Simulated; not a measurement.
# Photoemission of graphene with a substitutional B in every 14 sites, part 4 of 4

Wanted: the XPS lines and the band structure of graphene with a substitutional B in every 14 sites.

DFT, PBE, plane-wave PAW, default files, scalar-relativistic.

So far, work function, upper face (eV): step 2 (the plain sheet) 4.25; step 3 (relaxation) 5.24.

In doubt: the core-hole state may not be the lowest (step 5), which bears on core levels.

## 4. Bands, DOS and potential (continued)

The intensity has structure finer than the step of the table below, so its rows give means over 1 eV, whole bins alone (the curve runs from -20.2 to 1.38 eV). Peaks (eV: height): B K -4.3: 43.1, -2.4: 100.0; B K, E along x -4.3: 48.8, -2.4: 138; B K, E along y -4.3: 48.8, -2.4: 138; B K, E along z -0.9: 96.7; C K -5.3: 99.9, -4.1: 98.8, -2.2: 81.2.

Shapes are the site's partial DOS without matrix elements, which overweights lines from ligand s bands. Table of intensity by emission energy less the core level's binding energy, zero at the Fermi level; means over each step; 7 of 8 lines; values in % of the unpolarised maximum:

```csv
emission energy less the core level's binding energy (eV),B K,"B K, E along x","B K, E along y","B K, E along z",C K,"C K, E along x","C K, E along y"
-19,1.00,1.49,1.49,0.0211,1.43,2.09,2.09
-18,4.36,6.53,6.53,0.0242,5.25,7.82,7.82
-17,4.68,7.01,7.01,0.0280,9.30,13.9,13.9
-16,6.88,10.3,10.3,0.0328,13.3,19.8,19.8
-15,8.24,12.3,12.3,0.0390,16.3,24.3,24.3
-14,6.54,9.79,9.79,0.0472,17.5,26.2,26.2
-13,6.16,9.20,9.20,0.0585,18.0,26.9,26.9
-12,9.06,13.6,13.6,0.0747,23.0,34.3,34.3
-11,10.0,15.0,15.0,0.0993,28.6,42.7,42.7
-10,7.28,10.9,10.9,0.141,27.5,41.0,41.0
-9,8.44,12.6,12.6,0.221,34.6,51.3,51.3
-8,11.2,16.6,16.6,0.449,40.7,59.8,59.8
-7,12.9,17.5,17.5,3.75,53.9,71.1,71.1
-6,14.3,15.2,15.2,12.4,88.4,89.8,89.8
-5,27.1,31.0,31.0,19.4,92.9,94.0,94.0
-4,32.7,35.5,35.5,27.0,86.8,77.2,77.2
-3,55.9,68.8,68.9,30.0,60.5,33.8,33.8
-2,76.6,101,101,28.7,77.2,53.1,53.1
-1,35.7,13.1,13.1,81.0,48.2,10.0,10.0
0,15.8,1.10,1.10,43.8,12.0,1.26,1.26
```

Window up to 6.8 eV. Shell moments, by row:

```csv
element,shell,occupied states an atom,centre of occupied part (eV),rms width of occupied part (eV),centre up to the window's top (eV),rms width up to the window's top (eV)
B,2s,0.6611,-9.17,3.971,-8.193,5.294
B,2p,2.22,-5.194,4.548,-2.482,5.797
C,2s,0.9131,-13.4,3.805,-13.37,3.868
C,2p,3.053,-6.39,4.099,-4.535,5.439
```

Shapes are the site's partial DOS without matrix elements, which overweights lines from ligand s bands. Emission peaks, by row, the first 40 of 45 rows:

```csv
line,energy (eV),height (%)
B K,-17.75,5.395
B K,-15.95,7.45
B K,-14.9,8.922
B K,-11.1,10.93
B K,-7.25,13.39
B K,-6.2,14.51
B K,-4.35,43.2
B K,-2.4,100
"B K, E along x",-17.75,8.08
"B K, E along x",-15.95,11.16
"B K, E along x",-14.9,13.36
"B K, E along x",-11.1,16.35
"B K, E along x",-7.3,19.56
"B K, E along x",-4.35,48.94
"B K, E along x",-2.4,138
"B K, E along y",-17.75,8.081
"B K, E along y",-15.95,11.16
"B K, E along y",-14.9,13.36
"B K, E along y",-11.1,16.35
"B K, E along y",-7.3,19.55
"B K, E along y",-4.35,48.94
"B K, E along y",-2.4,138
"B K, E along z",-6.2,14.1
"B K, E along z",-4.35,31.74
"B K, E along z",-3.05,35.17
"B K, E along z",-0.95,97.09
C K,-13.15,18.29
C K,-11.05,29.98
C K,-5.35,100
C K,-4.15,99.03
C K,-2.2,81.24
"C K, E along x",-13.15,27.29
"C K, E along x",-11.05,44.73
"C K, E along x",-5.4,106.1
"C K, E along x",-4.2,94.39
"C K, E along x",-2.25,62.79
"C K, E along y",-13.15,27.3
"C K, E along y",-11.05,44.74
"C K, E along y",-5.4,106.1
"C K, E along y",-4.2,94.39
```

Recipe: projected DOS times atomic cross section and asymmetry factor (unpolarised light, 60° from the beam), occupied states only, Fermi edge at 77 K, a Lorentzian width of 0.2 eV growing by 0.03 eV per eV of binding energy, and a resolution of 0.45 eV. Each atom is damped by exp[−depth/(λ cos θ)], θ = 30° from the normal, λ from the universal curve. Curves are cut 10 eV under the photon energy, above any shell that the free atom's threshold puts out of reach, or at the lower edge of the window: 11.2 eV at 21.2 eV, 20.2 eV at 60 eV, 20.2 eV at 1486.7 eV, 20.2 eV at 2150 eV and 20.2 eV at 9251.7 eV. Matrix elements of the solid and inelastic losses aren't modelled, nor non-dipole terms, which matter above 3 keV.

Share of each shell in the spectrum's area (%), by photon energy:

```csv
shell,21.2 eV,60 eV,1486.7 eV,2150 eV,9251.7 eV
B 2s,0.4,1.1,2.3,2.2,2.1
B 2p,3.2,1.5,0.1,0.1,0.0
C 2s,1.9,25.5,89.2,91.8,96.4
C 2p,94.5,71.9,8.5,5.9,1.5
```

States with weight above 0.08 nearest the zero at K of the zone, within the window kept, -10.0 to 5.0 eV (levels that the program groups as degenerate share a row):

```csv
E (eV),"weight, total",spin
-9.25,0.90,down
-9.25,0.90,up
-8.90,0.26,down
-8.90,0.26,up
1.08,0.99,down
1.08,0.99,up
1.47,0.87,down
1.47,0.87,up
```

States with weight above 0.08 nearest the zero at Γ of the zone, within the window kept, -10.0 to 5.0 eV (levels that the program groups as degenerate share a row):

```csv
E (eV),"weight, total",spin
-6.56,0.98,down
-6.56,0.98,up
-1.39,0.92,down
-1.39,0.92,down
-1.39,0.92,up
-1.39,0.92,up
4.15,1.00,down
4.15,1.00,up
```

States with weight above 0.08 nearest the zero at M of the zone, within the window kept, -10.0 to 5.0 eV (levels that the program groups as degenerate share a row):

```csv
E (eV),"weight, total",spin
-5.16,0.09,down
-5.16,0.09,up
-2.84,0.11,down
-2.84,0.11,up
-1.23,0.89,down
-1.23,0.89,up
2.76,0.61,down
2.76,0.61,up
3.19,0.35,down
3.19,0.35,up
```

The largest force component on a free atom is 0.023 eV/Å, so the atoms are at rest for these settings too. The work function differs by 0.10 eV from that of the relaxation's coarser mesh, a measure of the mesh error. The starting moments died away, so the state found is non-magnetic. At the Fermi level the DOS is 1.80 states/eV a cell, and on the broadened curves C 2p holds 86 % of the total there.

## 5. Core holes

XPS shifts tell sites apart. Each chosen atom gets a core hole in a self-consistent pass of its own.

The input, input.yaml:

```yaml
crystal:
  lattice:
    - [6.1675, 2.1364846711, 0.0]
    - [-4.934, 4.2729693423, 0.0]
    - [0.0, 0.0, 14.0553476377]
  atoms:
    - { symbol: B_h, position: [0.9527206682, 0.1907521868, 0.4997029144], spin: 0.3 }
    - { symbol: C_h, position: [0.902283248, 0.3887992512, 0.4996870519], spin: 0.3 }
    - { symbol: C, position: [0.2012058209, 0.2411805995, 0.4996979427], spin: 0.3 }
    - { symbol: C, position: [0.0495206917, 0.8128227378, 0.4996861875] }
    - { symbol: C_h, position: [0.6193929248, 0.5240874839, 0.4996636935] }
    - { symbol: C, position: [0.4779874854, 0.0939292971, 0.4996700492] }
    - { symbol: C, position: [0.2445855048, 0.0506374594, 0.4996879495], spin: 0.3 }
    - { symbol: C, position: [0.8085902584, 0.7598417537, 0.4996789295], spin: 0.3 }
    - { symbol: C_h, position: [0.3836322798, 0.4775268037, 0.4996807865], spin: 0.3 }
    - { symbol: C, position: [0.6659308993, 0.3348696435, 0.4996628084], spin: 0.3 }
    - { symbol: C, position: [0.0928202303, 0.6227131183, 0.4997032154], spin: 0.3 }
    - { symbol: C, position: [0.7546697393, 0.9422696489, 0.4996859879], spin: 0.3 }
    - { symbol: C, position: [0.3306406832, 0.665472484, 0.4997033141] }
    - { symbol: C, position: [0.520746533, 0.8988742153, 0.4996847925], spin: 0.3 }
magnetization:
  spin_polarized: true
kpoints:
  mp_grid: { grid: [12, 12, 1] }
scf:
  occupations: { method: fermi_dirac, width: 0.03 }
  n_extra_bands: 12
hamiltonian:
  xc: pbe
  pseudopotentials: { kind: paw }
output:
  forces: true
  write_potential: true
  volumetric_format: []
  core_levels: { shells: { C_h: "1s", B_h: "1s" }, counted_from: fermi_level }
efield:
  axis: 3
  dipole_correction: true
```

Launch:

```
> dft run input.yaml --threads 8 --pin off --max-ram 12288MiB --backend cpu --events-out ev --progress --plain --runs-dir out
```

Numbers of over 12 decimals in the logs are rounded to 6 here.

Output:

```text
[...]
Crystal: 14 atoms, lattice volume = 518.571 Å³
Basis set: ecut = 420 eV, 10055 PW (Γ), exchange–correlation on 90×90×192 points (8 copies of the dense FFT grid, shifted against one another)
Bands: 40, of which v1, the nominal top of the filled ones, is band 28 counted from 1 (27 counted from 0)
Symmetry: 1 space group operations
k-points: 74 of 144 (time reversal used)
[...]
Starting moments: Σ|m| = 3 μB on 10 of 14 sites
[...]
SCF iter   1: F=—  HF=-3426.171503 eV  |F-HF|=—  |Δ(HF+E_count)|=         —  Δρ=3.87e-2 (↑3.05e-2 ↓3.87e-2)  dr2=2.29e1  dr2_m=3.17e-1  M=0.237 μB ∫|m|=0.393 μB  β_m=0.30  ethr=3.10e-3  p=0.000 e·Å  D=7.77e-9 V/Å  ΔV_dip=-0.00 eV  dr2_dipole=8.88e-11  V_vac-E_F(+/−)=9.49/9.49 eV  ⟨swp⟩=16.6  Hψ=45861  notcnv=0  defer=45
[...]
SCF iter  16: F=-3416.952744 eV  HF=-3416.952744 eV  |F-HF|=7.09e-11  |Δ(HF+E_count)|=   1.40e-9  Δρ=6.99e-8 (↑6.07e-8 ↓6.99e-8)  dr2=5.28e-11  dr2_m=9.44e-12  M=0.000 μB ∫|m|=0.000 μB  ethr=1.00e-12  p=0.000 e·Å  D=1.72e-6 V/Å  ΔV_dip=-0.00 eV  dr2_dipole=2.34e-14  V_vac-E_F(+/−)=5.15/5.15 eV  ⟨swp⟩=7.8  Hψ=33248  notcnv=0
SCF 1 converged in 16 iterations: F = -3416.952744 eV  dr2 = 5.28e-11
[...]
── core hole 1/4: 1s of B_h 0 ──
── 1s of B_h 0: 185.049 eV over the cell without the hole, in 14 iterations ──
── core hole 2/4: 1s of C_h 1 ──
── 1s of C_h 1: 281.313 eV over the cell without the hole, in 13 iterations ──
── core hole 3/4: 1s of C_h 4 ──
── 1s of C_h 4: 282.474 eV over the cell without the hole, in 12 iterations ──
── core hole 4/4: 1s of C_h 8 ──
── 1s of C_h 8: 282.473 eV over the cell without the hole, in 14 iterations ──
SCF converged after 16 iterations
Magnetization: 0.0000 μB (27.5000 up, 27.5000 down)
Absolute magnetization: 0.0000 μB (∫|ρ↑−ρ↓|, with the PAW one-centre terms)
[...]
Per-site moments (μB) at R_I (Å): [(-3.564083720024628e-8, 0.612520), (5.6798602716077e-7, 0.577612), (5.66693381294613e-7, 0.577604), (2.3554515382787257e-7, 0.579014), (4.132548616005039e-7, 0.582282), (2.326241008116308e-7, 0.579003), (-1.3263900501793684e-7, 0.579003), (-3.5748589112639466e-7, 0.577609), (-3.540006071567068e-7, 0.577604), (-3.5512373891717535e-7, 0.577612), (-1.3386662028624392e-7, 0.579014), (5.675164689445361e-7, 0.577609), (2.3306844392640157e-7, 0.578998), (-1.3161236166370403e-7, 0.578998)]
Free energy (F): -3416.952744 eV
[...]
Internal energy: -3416.946684 eV  (E = F + TS)
E sigma→0 (E₀):  -3416.949714 eV
Entropy (-TS):   -0.006060 eV (-0.433 meV/atom)
Fermi energy:    -2.498004 eV
Dipole field:    D = 0.000002 V/Å  (p = 0.000005 e·Å, saw-weighted, corrected)
Work function:   Φ+ = 5.1471 eV   Φ− = 5.1471 eV
[...]
--- Forces (eV/Å), atoms counted from 1 ---
  atom   1  B_h     0.00059317    -0.00010485    -0.00078179
  atom   2  C_h     0.00238432     0.00601577     0.00059621
  atom   3  C       0.00557022    -0.00604468    -0.00063706
  atom   4  C      -0.01819133     0.01123760     0.00124192
  atom   5  C_h    -0.00016160    -0.00287970     0.00062250
  atom   6  C       0.01743864     0.01294378     0.00119036
  atom   7  C      -0.01034228    -0.01413303    -0.00086736
  atom   8  C       0.01235092    -0.00206773    -0.00038123
  atom   9  C_h    -0.00428674     0.01189816     0.00157061
  atom  10  C      -0.00755830    -0.00742373     0.00075216
  atom  11  C       0.01606749     0.00042985    -0.00162759
  atom  12  C      -0.00644982    -0.00265435     0.00015644
  atom  13  C       0.00044644    -0.02303801    -0.00186617
  atom  14  C      -0.00786138     0.01582071     0.00003401
  max |Σ_I F_I| component: 3.00e-6 eV/Å
--- Band table (eV; the first three rows and the last of 148) ---
  k-point 0 ↑: bands = [... 24 lower, -5.2567, -3.8900, -3.8897, -3.8101, 1.6525, 2.3569, 2.3570, 2.4496, ... 8 higher]
  k-point 1 ↑: bands = [... 24 lower, -4.9577, -3.9745, -3.9352, -3.6879, 1.6842, 1.7784, 2.0826, 2.4708, ... 8 higher]
  k-point 2 ↑: bands = [... 24 lower, -4.5141, -4.2131, -4.0663, -3.3773, 1.1245, 1.6261, 1.7794, 2.1506, ... 8 higher]
  k-point 73 ↓: bands = [... 24 lower, -4.8462, -3.7263, -3.2067, -2.4478, -0.0115, 0.2651, 0.6917, 2.7761, ... 8 higher]
--- Core levels from the Fermi level (as output.core_levels.counted_from types it; a hole's nearest image at 6.5 Å) ---
  atom         alike  shell      binding/eV   shift/eV difference/eV images/eV   SCF
  B_h 0            1     1s         185.049     +0.000       185.049         –    14
  C_h 1            1     1s         281.313     +0.000       281.313         –    13
  C_h 4            1     1s         282.474     +1.161       282.474         –    12
  C_h 8            1     1s         282.473     +1.160       282.473         –    14
  the dataset of B_h with a 1s hole: scattering error 0.000 eV (0.000 eV in the local channel); free atom: scalar-relativistic, large and small components
  the dataset of C_h with a 1s hole: scattering error 0.003 eV (0.001 eV in the local channel); free atom: scalar-relativistic, large and small components
  B_h 0 1s: seeded_moment_not_kept, stability_check_not_made
  C_h 1 1s: seeded_moment_not_kept, stability_check_not_made
  C_h 4 1s: seeded_moment_not_kept, stability_check_not_made
  C_h 8 1s: seeded_moment_not_kept, stability_check_not_made
```

The job ended after 12 min (8 threads of Arm Neoverse N1, shared host; peak memory 2.9 GiB; 1.6 h of CPU time).

Levels are total-energy differences with one electron taken from the core. The electron goes to the Fermi level, so the difference is a binding energy from E_F. The hole's nearest image is 6.5 Å away.

```csv
atom,region,shell,level (eV),shift (eV),"potential at nucleus, shift (V)",j lines (eV),doubts
B1,centre,1s,185.05,-,+0.00,-,"seeded moment not kept, stability check not made"
C2,centre,1s,281.31,-1.16,-1.00,-,"seeded moment not kept, stability check not made"
C5,far,1s,282.47,+0.00,-0.06,-,"seeded moment not kept, stability check not made"
C9,next shell,1s,282.47,+0.00,+0.00,-,"seeded moment not kept, stability check not made"
```

Shifts count from the last listed atom of each element. A higher potential at the nucleus binds core electrons more tightly, so that column is a rough initial-state shift.

The C 1s lines of the listed atoms alone (other atoms of the cell aren't counted), as Gaussians 0.8 eV wide, no depth weighting. Intensity against C 1s level; read off at these points:

```csv
C 1s level (eV),intensity (%)
280.00,0.0286
280.20,0.234
280.40,1.35
280.60,5.53
280.80,16.0
281.00,32.7
281.20,47.3
281.33,50.2
281.40,49.0
281.60,38.6
281.80,31.9
282.00,44.3
282.20,73.9
282.40,97.8
282.48,100.0
282.60,93.2
282.80,62.9
283.00,30.1
283.20,10.2
283.40,2.43
283.60,0.411
283.80,0.0489
```

No moment survives the cycle: this start ends non-magnetic.

## 6. Another try

In this try the input is made faulty on purpose, to show what that does.

This step: DFT, PBE, plane-wave PAW, default files, scalar-relativistic; changed: kpoints.mp_grid.grid = [1, 1, 1], scf.max_iter = 75.

The input, input.yaml:

```yaml
crystal:
  lattice:
    - [6.1675, 2.1364846711, 0.0]
    - [-4.934, 4.2729693423, 0.0]
    - [0.0, 0.0, 14.0553476377]
  atoms:
    - { symbol: B, position: [0.9527206682, 0.1907521868, 0.4997029144], spin: 0.3 }
    - { symbol: C, position: [0.902283248, 0.3887992512, 0.4996870519], spin: 0.3 }
    - { symbol: C, position: [0.2012058209, 0.2411805995, 0.4996979427], spin: 0.3 }
    - { symbol: C, position: [0.0495206917, 0.8128227378, 0.4996861875] }
    - { symbol: C, position: [0.6193929248, 0.5240874839, 0.4996636935] }
    - { symbol: C, position: [0.4779874854, 0.0939292971, 0.4996700492] }
    - { symbol: C, position: [0.2445855048, 0.0506374594, 0.4996879495], spin: 0.3 }
    - { symbol: C, position: [0.8085902584, 0.7598417537, 0.4996789295], spin: 0.3 }
    - { symbol: C, position: [0.3836322798, 0.4775268037, 0.4996807865], spin: 0.3 }
    - { symbol: C, position: [0.6659308993, 0.3348696435, 0.4996628084], spin: 0.3 }
    - { symbol: C, position: [0.0928202303, 0.6227131183, 0.4997032154], spin: 0.3 }
    - { symbol: C, position: [0.7546697393, 0.9422696489, 0.4996859879], spin: 0.3 }
    - { symbol: C, position: [0.3306406832, 0.665472484, 0.4997033141] }
    - { symbol: C, position: [0.520746533, 0.8988742153, 0.4996847925], spin: 0.3 }
magnetization:
  spin_polarized: true
kpoints:
  mp_grid: { grid: [1, 1, 1] }
scf:
  occupations: { method: fermi_dirac, width: 0.03 }
  n_extra_bands: 12
  max_iter: 75
hamiltonian:
  xc: pbe
  pseudopotentials: { kind: paw }
output:
  forces: true
  write_potential: true
  volumetric_format: []
  dos:
    projected: true
    de: 0.05
    e_range: [-30, 12]
    method: { smearing: { sigma: 0.15, scheme: gaussian } }
efield:
  axis: 3
  dipole_correction: true
```

Output:

```text
[...]
Crystal: 14 atoms, lattice volume = 518.571 Å³
Basis set: ecut = 420 eV, 10055 PW (Γ), exchange–correlation on 90×90×192 points (8 copies of the dense FFT grid, shifted against one another)
Bands: 40, of which v1, the nominal top of the filled ones, is band 28 counted from 1 (27 counted from 0)
Symmetry: 1 space group operations
k-points: 1
[...]
Starting moments: Σ|m| = 3 μB on 10 of 14 sites
[...]
SCF iter   1: F=—  HF=-3427.620118 eV  |F-HF|=—  |Δ(HF+E_count)|=         —  Δρ=3.82e-2 (↑3.04e-2 ↓3.82e-2)  dr2=2.20e1  dr2_m=2.59e-1  M=0.995 μB ∫|m|=1.054 μB  β_m=0.30  ethr=3.10e-3  p=0.000 e·Å  D=7.77e-9 V/Å  ΔV_dip=-0.00 eV  dr2_dipole=1.02e-9  V_vac-E_F(+/−)=10.85/10.85 eV  ⟨swp⟩=14.5  Hψ=537  notcnv=0
[...]
SCF iter  17: F=-3418.741837 eV  HF=-3418.741837 eV  |F-HF|=3.90e-8  |Δ(HF+E_count)|=   4.48e-7  Δρ=2.39e-7 (↑2.39e-7 ↓2.39e-7)  dr2=8.33e-10  dr2_m=3.32e-11  M=0.999 μB ∫|m|=1.213 μB  ethr=1.46e-11  p=0.000 e·Å  D=7.07e-6 V/Å  ΔV_dip=-0.00 eV  dr2_dipole=6.80e-16  V_vac-E_F(+/−)=6.45/6.45 eV  ⟨swp⟩=9.0  Hψ=481  notcnv=0
SCF 1 converged in 17 iterations: F = -3418.741837 eV  dr2 = 8.33e-10
[...]
this state was not tested for a lower state beside it, because the mixer in use, unlike msr1, does not test its closes by its own steps (another_mixer; see scf.mixing.algorithm and scf.lower_state_search)
SCF converged after 17 iterations
Magnetization: 0.9986 μB (27.9993 up, 27.0007 down)
Absolute magnetization: 1.2132 μB (∫|ρ↑−ρ↓|, with the PAW one-centre terms)
[...]
Per-site moments (μB) at R_I (Å): [(0.079355, 0.612520), (0.050277, 0.577612), (0.050290, 0.577604), (0.019138, 0.579014), (0.032458, 0.582282), (0.019137, 0.579003), (-0.00835469, 0.579003), (-0.00893666, 0.577609), (-0.00893716, 0.577604), (-0.00893473, 0.577612), (-0.00835351, 0.579014), (0.050294, 0.577609), (0.019140, 0.578998), (-0.00835461, 0.578998)]
Free energy (F): -3418.741837 eV
[...]
Internal energy: -3418.738642 eV  (E = F + TS)
E sigma→0 (E₀):  -3418.740239 eV
Entropy (-TS):   -0.003195 eV (-0.228 meV/atom)
Fermi energy:    -3.795155 eV
Dipole field:    D = 0.000007 V/Å  (p = 0.000020 e·Å, saw-weighted, corrected)
Work function:   Φ+ = 6.4499 eV   Φ− = 6.4501 eV
[...]
--- Forces (eV/Å), atoms counted from 1 ---
  atom   1  B      0.00052098     0.00003702    -0.00072530
  atom   2  C     -0.93643398     0.70616232    -0.00014577
  atom   3  C      1.08130834     0.45704680    -0.00160595
  atom   4  C     -0.68634811     0.56020466     0.00126827
  atom   5  C     -0.00024951    -0.00282039     0.00107090
  atom   6  C      0.82679963     0.31716028     0.00171633
  atom   7  C     -0.41888973    -0.52737311    -0.00121677
  atom   8  C      0.23020216     0.19734549    -0.00057825
  atom   9  C     -0.28585850     0.10085757     0.00237451
  atom  10  C      0.05630473    -0.29591623     0.00069006
  atom  11  C      0.66472981    -0.09696757    -0.00108943
  atom  12  C     -0.14338679    -1.16584516     0.00104863
  atom  13  C     -0.14078927    -0.87608348    -0.00214333
  atom  14  C     -0.24790982     0.62619178    -0.00066387
  max |Σ_I F_I| component: 5.32e-8 eV/Å
--- Band table (eV) ---
  k-point 0 ↑: bands = [... 24 lower, -5.3462, -4.3551, -4.0349, -4.0346, 1.6221, 2.3837, 2.3838, 2.4367, ... 8 higher]
  k-point 0 ↓: bands = [... 24 lower, -5.2053, -3.9615, -3.9611, -3.6525, 1.6916, 2.4546, 2.4547, 2.5364, ... 8 higher]
```

It took 3.5 s on 8 threads; peak memory 0.57 GiB; 24 s of CPU time.

Residual by cycle:

cycle, log10 residual and a bar from the least value:
```
        1        1.3 ##############################
        2        0.9 #############################
        4       -1.5 ######################
        5       -2.3 ####################
        7       -3.6 ################
        8       -3.9 ###############
       10       -5.1 ###########
       11       -4.6 #############
       13       -5.6 ##########
       14       -6.3 ########
       16       -8.1 ###
       17       -9.1
```

The run finished. A setting was moved off its sound value on purpose, so it serves as a test and not as the result.

The fault put into the input: one k-point for a small cell (kpoints.mp_grid.grid = [1, 1, 1]).

Side by side:

```csv
quantity,this run,sound run,difference
free energy (eV),-3418.7,-3417.0,-1.79
energy at zero smearing (eV),-3418.7,-3416.9,-1.79
smearing term TS (eV),0.0031949,0.0060604,-0.00287
Fermi energy (eV),-3.7952,-2.4980,-1.30
gap by band count (eV),0.30863,-2.3893,2.70
magnetization (μB),0.99864,3.815e-6,0.999
absolute magnetization (μB),1.2132,1.020e-5,1.21
DOS at the Fermi level (states/eV/cell),4.8516,1.8033,3.05
"work function, upper face (eV)",6.4499,5.1471,1.30
"work function, lower face (eV)",6.45,5.1471,1.30
```

The gap by band count changes sign: 0.309 eV against -2.39 eV.

## 7. Results

```json
{
  "work function": "5.15 eV",
  "change from the clean face": "+0.90 eV",
  "C core shifts among the listed atoms, from the last listed one": "-1.16 to +0.00 eV"
}
```

The Fermi level of graphene with a substitutional B in every 14 sites lies 5.15 eV below the vacuum, a change of +0.90 eV from the clean face. Core shifts: C -1.16 to +0.00 eV. Among the sites run, the most bound C 1s level is that of C5 (far), tied with C9, bonded to 3 C; the least bound, 1.16 eV shallower, that of C2 (centre), bonded to 2 C and 1 B. At 21.2 eV the valence spectrum has its highest listed peaks within 10.8 eV at 2.2 eV (C 2p), 4.2 eV (C 2p) and 5.3 eV (C 2p). At 1486.7 eV the valence spectrum has its highest listed peaks within 19.8 eV at 11.2 eV (C 2s), 12.2 eV (C 2s), 15.0 eV (C 2s), 16.1 eV (C 2s) and 17.8 eV (C 2s). The shell named is the one with most of the intensity, cross sections included, not always the one with most states there.

[Logs are printed without paths, hosts, clocks, repeated set-up lines and the standing remarks that a program may print on its own settings, such as how far it seeks lower states.]

[Hosts, paths, dates, database ids (printed as entryN), source tags and the programs' standing remarks are cut or masked in the printed files.]

[Maps of the electrostatic potential energy from the program leave out the sawtooth potential of an applied field or a dipole correction, so their vacuum need not be flat; work functions include it.]
